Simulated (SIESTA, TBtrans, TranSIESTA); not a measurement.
# 5 layers of CaO(001) between Li(100) leads: electron transport, part 5 of 6

Wanted: T(E) and the current-voltage curve of 5 layers of CaO(001) between Li(100) leads. The current runs along the third cell vector; the first and last atoms are layers of the leads.

SIESTA 5.4.2, TranSIESTA 5.4.2 and TBtrans 5.4.2; LDA, numerical atomic orbitals (SZP), PseudoDojo norm-conserving files converted to PSML; Green functions with half-infinite leads (the session's first sound run).

So far, transmission at the Fermi level: step 4 (transmission at zero bias) 0.00118; step 6 (bias 0.1 V) 0.00118. Also open channels of the lead: step 4 1.23.

## Step 8: Transmission and current under bias, case first run, bias 0.2 V

This step: LDA, numerical atomic orbitals (SZP), PseudoDojo norm-conserving files converted to PSML; open system by non-equilibrium Green functions (TBtrans 5.4.2).

File TBT.fdf:

```
TS.Voltage 0.2 eV
%block TBT.k
  14 0 0 0.0
  0 14 0 0.0
  0 0 1 0.0
%endblock TBT.k
%block TBT.Contour.line
  from -1.02 eV to 1.02 eV
  delta 0.04 eV
  method mid-rule
%endblock TBT.Contour.line
TBT.T.Bulk true
TBT.DOS.Gf true
TBT.T.Eig 0
TBT.Elecs.Eta 0.0001 eV
%include DEV.fdf
```

Launch:

```console
$ OMP_NUM_THREADS=1 mpirun -n 4 tbtrans TBT.fdf > main.tbt0.2.out
```

Output:

```text
[set-up: chosen lines alone; mixer, timer, moment and ruler lines and repeats of a warning are left out throughout]
                           *  WELCOME TO TBtrans  *
reinit: Reading from file TBT.fdf
reinit: System Label: DEV
tbt: Number of transport k-points = 100
tbt: Electronic temperature (reference)             =  300.0000 K
tbt: Voltage                                        =    0.2000 Volts
tbt:           >> Electrodes <<
tbt: >> Left
tbt:   Chemical shift                               =    0.100000 eV
[...]
Overlap          :  S(19,1964)|@R=2 = -0.951E-05
 Right principal cell is extending out with 64 elements:
    Atom 1 connects with atom 4
    Orbital 4 connects with orbital 19
    Hamiltonian value: |H(4,2959)|@R=-2 =  0.282E-02 eV
    Overlap          :  S(4,2959)|@R=-2 = -0.951E-05
Region (15): [A]-device
  [ 5 -- 19 ]
  [ 1 -- 4 ]
  [ 20 -- 23 ]
  [ 16 -- 19 ]
Region (3): [TRI] device region
tbt: [memory] sum of electrode and sparse: 2.169 MB
tbt: Estimated file size of DEV.TBT.nc: 2.984 MB
[...]
Currents (ensure entire Fermi function window):
Left -> Right, V [V] / I [A]: 0.200000     V / 0.942142E-08 A
Left -> Right, V [V] / P [W]: 0.200000     V / -.809315E-09 W
```

Elapsed: 5.6 s, on 4 MPI ranks of Arm Neoverse V1, shared host; peak memory 0.18 GiB.

One spin; bias 0.2 V. The transmission by energy, zero at the mean Fermi level:

energy (eV), transmission and a bar:
```
   -1.000     0.0003 
   -0.960     0.0003 
   -0.880     0.0003 
   -0.840     0.0003 
   -0.800     0.0004 
   -0.720     0.0004 
   -0.680     0.0004 
   -0.640     0.0004 
   -0.560     0.0004 
   -0.520     0.0005 
   -0.440     0.0005 
   -0.400     0.0005 
   -0.360     0.0006 
   -0.280     0.0007 
   -0.240     0.0007 
   -0.200     0.0008 
   -0.120     0.0009 
   -0.080     0.0010 
   -0.040     0.0011 #
    0.000     0.0012 #
    0.040     0.0013 #
    0.080     0.0015 #
    0.120     0.0016 #
    0.200     0.0021 #
    0.240     0.0024 #
    0.280     0.0028 ##
    0.360     0.0037 ##
    0.400     0.0044 ###
    0.440     0.0052 ###
    0.520     0.0074 #####
    0.560     0.0089 ######
    0.640     0.0130 #########
    0.680     0.0156 ###########
    0.720     0.0186 #############
    0.800     0.0259 ##################
    0.840     0.0299 ####################
    0.880     0.0339 #######################
    0.960     0.0411 ############################
    1.000     0.0440 ##############################
```

The current is 18.8 nA for both spins, so I/V is 0.00122 G0. TBtrans prints one spin, half of that.

## Step 9: The open system under bias, case first run, bias 0.4 V

This step: LDA, numerical atomic orbitals (SZP), PseudoDojo norm-conserving files converted to PSML; open system by non-equilibrium Green functions (TranSIESTA 5.4.2).

The bias moves on to 0.4 V from the last converged density.

File DEV.fdf:

```
SystemLabel DEV
NumberOfAtoms 23
NumberOfSpecies 3
%block ChemicalSpeciesLabel
  1 3 Li
  2 8 O
  3 20 Ca
%endblock ChemicalSpeciesLabel
LatticeConstant 1.0 Ang
%block LatticeVectors
  3.440000 0.000000 0.000000
  0.000000 3.440000 0.000000
  0.000000 0.000000 34.320000
%endblock LatticeVectors
AtomicCoordinatesFormat Ang
%block AtomicCoordinatesAndAtomicSpecies
  0.000000 0.000000 0.860000 1
  1.720000 1.720000 2.580000 1
  0.000000 0.000000 4.300000 1
  1.720000 1.720000 6.020000 1
  0.000000 0.000000 7.740000 1
  1.720000 1.720000 9.460000 1
  1.720000 1.720000 11.460000 2
  0.000000 0.000000 11.460000 3
  0.000000 0.000000 13.880000 2
  1.720000 1.720000 13.880000 3
  1.720000 1.720000 16.300000 2
  0.000000 0.000000 16.300000 3
  0.000000 0.000000 18.720000 2
  1.720000 1.720000 18.720000 3
  1.720000 1.720000 21.140000 2
  0.000000 0.000000 21.140000 3
  1.720000 1.720000 23.140000 1
  0.000000 0.000000 24.860000 1
  1.720000 1.720000 26.580000 1
  0.000000 0.000000 28.300000 1
  1.720000 1.720000 30.020000 1
  0.000000 0.000000 31.740000 1
  1.720000 1.720000 33.460000 1
%endblock AtomicCoordinatesAndAtomicSpecies
XC.Functional LDA
XC.Authors PW92
PAO.BasisSize SZP
PAO.EnergyShift 0.01 Ry
PAO.SplitNorm 0.15
Mesh.Cutoff 300 Ry
ElectronicTemperature 300 K
Spin non-polarized
MaxSCFIterations 120
SCF.MustConverge true
SCF.DM.Tolerance 0.002
SCF.H.Tolerance 0.03 eV
TS.SCF.DM.Tolerance 0.0001
TS.SCF.H.Tolerance 3.675e-04 Ry
SCF.Mixer.Method Pulay
SCF.Mixer.Weight 0.05
SCF.Mixer.History 4
WriteMullikenPop 1
PAO.Polarization.NonPerturbative true
%block kgrid.MonkhorstPack
  8 0 0 0.0
  0 8 0 0.0
  0 0 2 0.0
%endblock kgrid.MonkhorstPack
%block TS.Elecs
  Left
  Right
%endblock TS.Elecs
%block TS.Elec.Left
  HS ELEC.TSHS
  DM-init bulk
  chemical-potential Left
  semi-inf-direction -A3
  electrode-position 1
  bulk true
  Eta 0.0001 eV
  Out-of-core true
  tbt.Out-of-core false
%endblock TS.Elec.Left
%block TS.Elec.Right
  HS ELEC.TSHS
  DM-init bulk
  chemical-potential Right
  semi-inf-direction +A3
  electrode-position end -1
  bulk true
  Eta 0.0001 eV
  Out-of-core true
  tbt.Out-of-core false
%endblock TS.Elec.Right
%block TS.ChemPots
  Left
  Right
%endblock TS.ChemPots
%block TS.ChemPot.Left
  mu V/2
  contour.eq
    begin
      C-Left
      T-Left
    end
%endblock TS.ChemPot.Left
%block TS.Contour.C-Left
  part circle
  from -70.0 eV + V/2 to -10 kT + V/2
  points 40
  method g-legendre
%endblock TS.Contour.C-Left
%block TS.Contour.T-Left
  part tail
  from prev to inf
  points 10
  method g-fermi
%endblock TS.Contour.T-Left
%block TS.ChemPot.Right
  mu -V/2
  contour.eq
    begin
      C-Right
      T-Right
    end
%endblock TS.ChemPot.Right
%block TS.Contour.C-Right
  part circle
  from -70.0 eV - V/2 to -10 kT - V/2
  points 40
  method g-legendre
%endblock TS.Contour.C-Right
%block TS.Contour.T-Right
  part tail
  from prev to inf
  points 10
  method g-fermi
%endblock TS.Contour.T-Right
TS.Elecs.Neglect.Principal true
TS.Contours.Eq.Pole 2.5 eV
%block TS.Contours.nEq
  neq
%endblock TS.Contours.nEq
%block TS.Contour.nEq.neq
  part line
  from -|V|/2 - 5 kT to |V|/2 + 5 kT
  delta 0.02 eV
  method mid-rule
%endblock TS.Contour.nEq.neq
Diag.ParallelOverK true
SaveElectrostaticPotential true
DM.UseSaveDM true
SolutionMethod transiesta
TS.Voltage 0.4 eV
TS.SCF.dQ.Converge false
TS.Contours.nEq.Eta 0.005 eV
```

Launch:

```console
$ OMP_NUM_THREADS=1 mpirun -n 4 siesta DEV.fdf > main.scf0.4.out
```

Output:

```text
[...]
initatomlists: Number of atoms, orbitals, and projectors:     23   150   259
siesta: k-grid: Number of k-points = 77
ts: Voltage                                         =    0.4000 Volts
Attempting to read DM, EDM from TSDE file... Succeeded...
InitMesh: MESH = 36 x 36 x 360 = 466560
[...]
iscf     Eharris(eV)        E_KS(eV)     FreeEng(eV)     dDmax    Ef(eV) dHmax(eV)
[...]
ts-scf:   41   -10158.261634   -10158.265444   -10158.265444  0.000037 -6.253730  0.005999
ts-q:    94.474    11.410     0.520    11.410     0.598  0.223E-02
[...]
ts-scf:   43   -10158.265824   -10158.265388   -10158.265388  0.000100 -6.253730  0.006722
ts-q:    94.474    11.410     0.520    11.410     0.598  0.215E-02
ts-scf:   44   -10158.262342   -10158.263827   -10158.263827  0.000098 -6.253730  0.004032
[...]
SCF Convergence by DM+H criterion
max |DM_out - DM_in|         :     0.0000979809
max |H_out - H_in|      (eV) :     0.0040322800
     Q(TS) - Q(dev)          :     0.0021532688
SCF cycle converged after 44 iterations
Total charge                  [Q]  :    119.00215
Excess charge                [dQ]  :  2.15327E-03
siesta:         Total =  -10024.408210
siesta:         Fermi =      -6.253730
Job completed
```

It took 2.8 min on 4 MPI ranks; peak memory 0.91 GiB.

Electrostatic, planar mean. Potential energy less that at 0 V, bias 0.4 V against z:

```csv
z (Å),"potential energy less that at 0 V, bias 0.4 V (eV)"
0,0.200
1,0.200
2,0.201
3,0.201
4,0.202
5,0.203
6,0.203
7,0.202
8,0.201
9,0.207
10,0.195
11,0.169
12,0.147
13,0.108
14,0.0792
15,0.0460
16,0.00892
17,-0.0188
18,-0.0616
19,-0.0892
20,-0.125
21,-0.157
22,-0.178
23,-0.205
24,-0.205
25,-0.200
26,-0.203
27,-0.202
28,-0.200
29,-0.201
30,-0.201
31,-0.201
32,-0.201
33,-0.201
34,-0.201
```

The open region is not held to a fixed charge; it ends 0.0022 electron over neutrality, which is small. Between means over 1.5 Å inside either lead (below z = 9.5 and above 24.9 Å) the potential energy changes by 102 % of the bias.

## Step 10: Transmission and current under bias, case first run, bias 0.4 V

This step: LDA, numerical atomic orbitals (SZP), PseudoDojo norm-conserving files converted to PSML; open system by non-equilibrium Green functions (TBtrans 5.4.2).

TBT.fdf: that of step 8 with these lines changed.

```diff
@@ -1,2 +1,2 @@
-TS.Voltage 0.2 eV
+TS.Voltage 0.4 eV
 %block TBT.k
```

Launch:

```console
$ OMP_NUM_THREADS=1 mpirun -n 4 tbtrans TBT.fdf > main.tbt0.4.out
```

Output:

```text
[set-up: chosen lines alone; mixer, timer, moment and ruler lines and repeats of a warning are left out throughout]
                           *  WELCOME TO TBtrans  *
reinit: Reading from file TBT.fdf
reinit: System Label: DEV
tbt: Number of transport k-points = 100
tbt: Electronic temperature (reference)             =  300.0000 K
tbt: Voltage                                        =    0.4000 Volts
tbt:           >> Electrodes <<
tbt: >> Left
tbt:   Chemical shift                               =    0.200000 eV
[...]
Overlap          :  S(19,1964)|@R=2 = -0.951E-05
 Right principal cell is extending out with 64 elements:
    Atom 1 connects with atom 4
    Orbital 4 connects with orbital 19
    Hamiltonian value: |H(4,2959)|@R=-2 =  0.282E-02 eV
    Overlap          :  S(4,2959)|@R=-2 = -0.951E-05
Region (15): [A]-device
  [ 5 -- 19 ]
  [ 1 -- 4 ]
  [ 20 -- 23 ]
  [ 16 -- 19 ]
Region (3): [TRI] device region
tbt: [memory] sum of electrode and sparse: 2.169 MB
tbt: Estimated file size of DEV.TBT.nc: 2.984 MB
[...]
Currents (ensure entire Fermi function window):
Left -> Right, V [V] / I [A]: 0.400000     V / 0.199640E-07 A
Left -> Right, V [V] / P [W]: 0.400000     V / -.319704E-08 W
```

The job ended after 5.6 s (4 MPI ranks; peak memory 0.19 GiB).

One spin; bias 0.4 V. Table of transmission by energy, zero at the mean Fermi level:

```csv
energy (eV),transmission
-1.000,3.1e-4
-0.920,3.2e-4
-0.880,3.3e-4
-0.800,3.5e-4
-0.720,3.8e-4
-0.640,4.0e-4
-0.600,4.2e-4
-0.520,4.7e-4
-0.440,5.2e-4
-0.360,5.8e-4
-0.320,6.2e-4
-0.240,7.1e-4
-0.160,8.3e-4
-0.120,9.0e-4
-0.040,0.00108
0.000,0.00119
0.040,0.00132
0.120,0.00165
0.160,0.00186
0.240,0.00241
0.320,0.00322
0.360,0.00375
0.440,0.00522
0.520,0.00746
0.600,0.0108
0.640,0.0130
0.720,0.0186
0.800,0.0256
0.880,0.0335
0.920,0.0371
1.000,0.0433
```

The current is 39.9 nA for both spins, so I/V is 0.00129 G0. TBtrans prints one spin, half of that.

## Step 11: Transmission and current under bias, case first run, bias 0.7 V

The self-consistent run for this step, of the same form as before, is left out; it ended after 31 cycles with 0.0020 electron out of balance.

TBT.fdf: that of step 10 with these lines changed.

```diff
@@ -1,2 +1,2 @@
-TS.Voltage 0.4 eV
+TS.Voltage 0.7 eV
 %block TBT.k
```

Launch:

```console
$ OMP_NUM_THREADS=1 mpirun -n 4 tbtrans TBT.fdf > main.tbt0.7.out
```

Output:

```text
[set-up: chosen lines alone; mixer, timer, moment and ruler lines and repeats of a warning are left out throughout]
                           *  WELCOME TO TBtrans  *
reinit: Reading from file TBT.fdf
reinit: System Label: DEV
tbt: Number of transport k-points = 100
tbt: Electronic temperature (reference)             =  300.0000 K
tbt: Voltage                                        =    0.7000 Volts
tbt:           >> Electrodes <<
tbt: >> Left
tbt:   Chemical shift                               =    0.350000 eV
[...]
Overlap          :  S(19,1964)|@R=2 = -0.951E-05
 Right principal cell is extending out with 64 elements:
    Atom 1 connects with atom 4
    Orbital 4 connects with orbital 19
    Hamiltonian value: |H(4,2959)|@R=-2 =  0.282E-02 eV
    Overlap          :  S(4,2959)|@R=-2 = -0.951E-05
Region (15): [A]-device
  [ 5 -- 19 ]
  [ 1 -- 4 ]
  [ 20 -- 23 ]
  [ 16 -- 19 ]
Region (3): [TRI] device region
tbt: [memory] sum of electrode and sparse: 2.169 MB
tbt: Estimated file size of DEV.TBT.nc: 2.984 MB
[...]
Currents (ensure entire Fermi function window):
Left -> Right, V [V] / I [A]: 0.700000     V / 0.409511E-07 A
Left -> Right, V [V] / P [W]: 0.700000     V / -.975307E-08 W
```

Wall time 5.8 s (4 MPI ranks); peak memory 0.19 GiB.

One spin; bias 0.7 V. Transmission against energy, zero at the mean Fermi level:

```csv
energy (eV),transmission
-1.000,3.1e-4
-0.960,3.2e-4
-0.880,3.3e-4
-0.840,2.8e-4
-0.800,2.4e-4
-0.720,3.8e-4
-0.680,3.9e-4
-0.640,4.1e-4
-0.560,4.5e-4
-0.520,4.7e-4
-0.440,5.2e-4
-0.400,5.5e-4
-0.360,5.9e-4
-0.280,6.7e-4
-0.240,7.2e-4
-0.200,7.8e-4
-0.120,9.2e-4
-0.080,0.00100
-0.040,0.00110
0.000,0.00121
0.040,0.00134
0.080,0.00150
0.120,0.00168
0.200,0.00215
0.240,0.00245
0.280,0.00282
0.360,0.00381
0.400,0.00447
0.440,0.00529
0.520,0.00752
0.560,0.00901
0.640,0.0130
0.680,0.0155
0.720,0.0183
0.800,0.0250
0.840,0.0287
0.880,0.0324
0.960,0.0389
1.000,0.0415
```

The current is 81.9 nA for both spins, so I/V is 0.00151 G0. TBtrans prints one spin, half of that.

## Step 12: Current against voltage, case first run

This step: LDA, numerical atomic orbitals (SZP), PseudoDojo norm-conserving files converted to PSML; open system by non-equilibrium Green functions (SIESTA post-processed).

The currents of all voltages are gathered, beside the estimate that a fixed zero-bias T(E) would give.

Current through one cell, both spins against bias:

```csv
bias (V),self-consistent (nA),from the zero-bias transmission (nA)
0.000,0,0
0.100,9.28,9.27
0.200,18.8,18.8
0.400,39.9,39.4
0.700,81.9,79.7
```

## Step 13: Self-consistent junction under bias, case bias reversed, bias -0.1 V

This step: LDA, numerical atomic orbitals (SZP), PseudoDojo norm-conserving files converted to PSML; open system by non-equilibrium Green functions (TranSIESTA 5.4.2).

The bias is reversed, starting again from a zero-bias density: -0.1 V.

DEV.fdf: that of step 9 with these lines changed.

```diff
@@ -149,3 +149,3 @@
 SolutionMethod transiesta
-TS.Voltage 0.4 eV
+TS.Voltage -0.1 eV
 TS.SCF.dQ.Converge false
```

Launch:

```console
$ OMP_NUM_THREADS=1 mpirun -n 4 siesta DEV.fdf > reverse.scf-0.1.out
```

Output:

```text
[...]
initatomlists: Number of atoms, orbitals, and projectors:     23   150   259
siesta: k-grid: Number of k-points = 77
ts: Voltage                                         =   -0.1000 Volts
Attempting to read DM, EDM from TSDE file... Succeeded...
InitMesh: MESH = 36 x 36 x 360 = 466560
[...]
iscf     Eharris(eV)        E_KS(eV)     FreeEng(eV)     dDmax    Ef(eV) dHmax(eV)
[...]
ts-scf:    9   -10158.237807   -10158.243942   -10158.243942  0.000080 -6.253730  0.042163
ts-q:    94.472    11.410     0.520    11.410     0.598  0.139E-02
[...]
ts-scf:   11   -10158.266562   -10158.262592   -10158.262592  0.000039 -6.253730  0.011653
ts-q:    94.472    11.410     0.521    11.410     0.598  0.181E-02
ts-scf:   12   -10158.262667   -10158.262617   -10158.262617  0.000052 -6.253730  0.003592
[...]
SCF Convergence by DM+H criterion
max |DM_out - DM_in|         :     0.0000515852
max |H_out - H_in|      (eV) :     0.0035924062
     Q(TS) - Q(dev)          :     0.0018148293
SCF cycle converged after 12 iterations
Total charge                  [Q]  :    119.00181
Excess charge                [dQ]  :  1.81483E-03
siesta:         Total =  -10024.407000
siesta:         Fermi =      -6.253730
Job completed
```

Run time: 49 s. Hardware: 4 MPI ranks; peak memory 0.91 GiB.

Electrostatic, planar mean. The potential energy less that at 0 V, bias -0.1 V by z:

z (Å), potential energy less that at 0 V, bias -0.1 V (eV) and a bar from the least value:
```
        0    -0.0500 #
        1    -0.0504 #
        2    -0.0509 #
        3    -0.0515 #
        4    -0.0521 #
        5    -0.0528 
        6    -0.0533 
        7    -0.0526 
        8    -0.0522 #
        9    -0.0541 
       10    -0.0511 #
       11    -0.0440 ###
       12    -0.0378 #####
       13    -0.0271 ########
       14    -0.0194 ##########
       15    -0.0106 ############
       16    -0.0009 ###############
       17     0.0063 #################
       18     0.0173 ####################
       19     0.0244 ######################
       20     0.0334 ########################
       21     0.0415 ###########################
       22     0.0468 ############################
       23     0.0533 ##############################
       24     0.0531 ##############################
       25     0.0518 ##############################
       26     0.0530 ##############################
       27     0.0530 ##############################
       28     0.0523 ##############################
       29     0.0519 ##############################
       30     0.0516 ##############################
       31     0.0514 #############################
       32     0.0511 #############################
       33     0.0508 #############################
       34     0.0504 #############################
```

The open region is not held to a fixed charge; it ends 0.0018 electron over neutrality, which is small.

## Step 14: Transmission and current under bias, case bias reversed, bias -0.1 V

This step: LDA, numerical atomic orbitals (SZP), PseudoDojo norm-conserving files converted to PSML; open system by non-equilibrium Green functions (TBtrans 5.4.2).

TBT.fdf: that of step 11 with these lines changed.

```diff
@@ -1,2 +1,2 @@
-TS.Voltage 0.7 eV
+TS.Voltage -0.1 eV
 %block TBT.k
```

Launch:

```console
$ OMP_NUM_THREADS=1 mpirun -n 4 tbtrans TBT.fdf > reverse.tbt-0.1.out
```

Output:

```text
[set-up: chosen lines alone; mixer, timer, moment and ruler lines and repeats of a warning are left out throughout]
                           *  WELCOME TO TBtrans  *
reinit: Reading from file TBT.fdf
reinit: System Label: DEV
tbt: Number of transport k-points = 100
tbt: Electronic temperature (reference)             =  300.0000 K
tbt: Voltage                                        =   -0.1000 Volts
tbt:           >> Electrodes <<
tbt: >> Left
tbt:   Chemical shift                               =   -0.050000 eV
[...]
Overlap          :  S(19,1964)|@R=2 = -0.951E-05
 Right principal cell is extending out with 64 elements:
    Atom 1 connects with atom 4
    Orbital 4 connects with orbital 19
    Hamiltonian value: |H(4,2959)|@R=-2 =  0.282E-02 eV
    Overlap          :  S(4,2959)|@R=-2 = -0.951E-05
Region (15): [A]-device
  [ 5 -- 19 ]
  [ 1 -- 4 ]
  [ 20 -- 23 ]
  [ 16 -- 19 ]
Region (3): [TRI] device region
tbt: [memory] sum of electrode and sparse: 2.169 MB
tbt: Estimated file size of DEV.TBT.nc: 2.984 MB
[...]
Currents (ensure entire Fermi function window):
Left -> Right, V [V] / I [A]: -.100000     V / -.461338E-08 A
Left -> Right, V [V] / P [W]: -.100000     V / -.266194E-09 W
```

Wall time 6.4 s (4 MPI ranks); peak memory 0.21 GiB.

One spin; bias -0.1 V. Table of transmission by energy, zero at the mean Fermi level:

energy (eV), transmission and a bar:
```
   -1.000     0.0003 
   -0.920     0.0003 
   -0.880     0.0003 
   -0.800     0.0004 
   -0.720     0.0004 
   -0.640     0.0004 
   -0.600     0.0004 
   -0.520     0.0005 
   -0.440     0.0005 
   -0.360     0.0006 
   -0.320     0.0006 
   -0.240     0.0007 
   -0.160     0.0008 
   -0.120     0.0009 
   -0.040     0.0011 #
    0.000     0.0012 #
    0.040     0.0013 #
    0.120     0.0016 #
    0.160     0.0018 #
    0.240     0.0024 #
    0.320     0.0032 ##
    0.360     0.0037 ##
    0.440     0.0052 ###
    0.520     0.0074 #####
    0.600     0.0108 #######
    0.640     0.0130 #########
    0.720     0.0187 #############
    0.800     0.0260 #################
    0.880     0.0342 #######################
    0.920     0.0380 ##########################
    1.000     0.0444 ##############################
```

The current is -9.23 nA for both spins, so I/V is 0.00119 G0. TBtrans prints one spin, half of that. By hand: Landauer's sum over the window from -0.05 to 0.05 eV: T at five even points is 0.00104, 0.00111, 0.00117, 0.00125, 0.00134, Simpson's rule gives a mean of 0.00118, and I ≈ 77.48 µS × 0.00118 × -0.1 V = -9.14 nA, with sharp Fermi edges.

(Continued in part 6 of 6.)

[Logs are printed without paths, hosts, clocks, repeated set-up lines and the standing remarks that a program may print on its own settings, such as how far it seeks lower states.]

[Hosts, paths, dates, database ids (printed as entryN), source tags and the programs' standing remarks are cut or masked in the printed files.]

[The hand estimate by Mott's formula is printed only where it lies within 25 % of the full integral.]
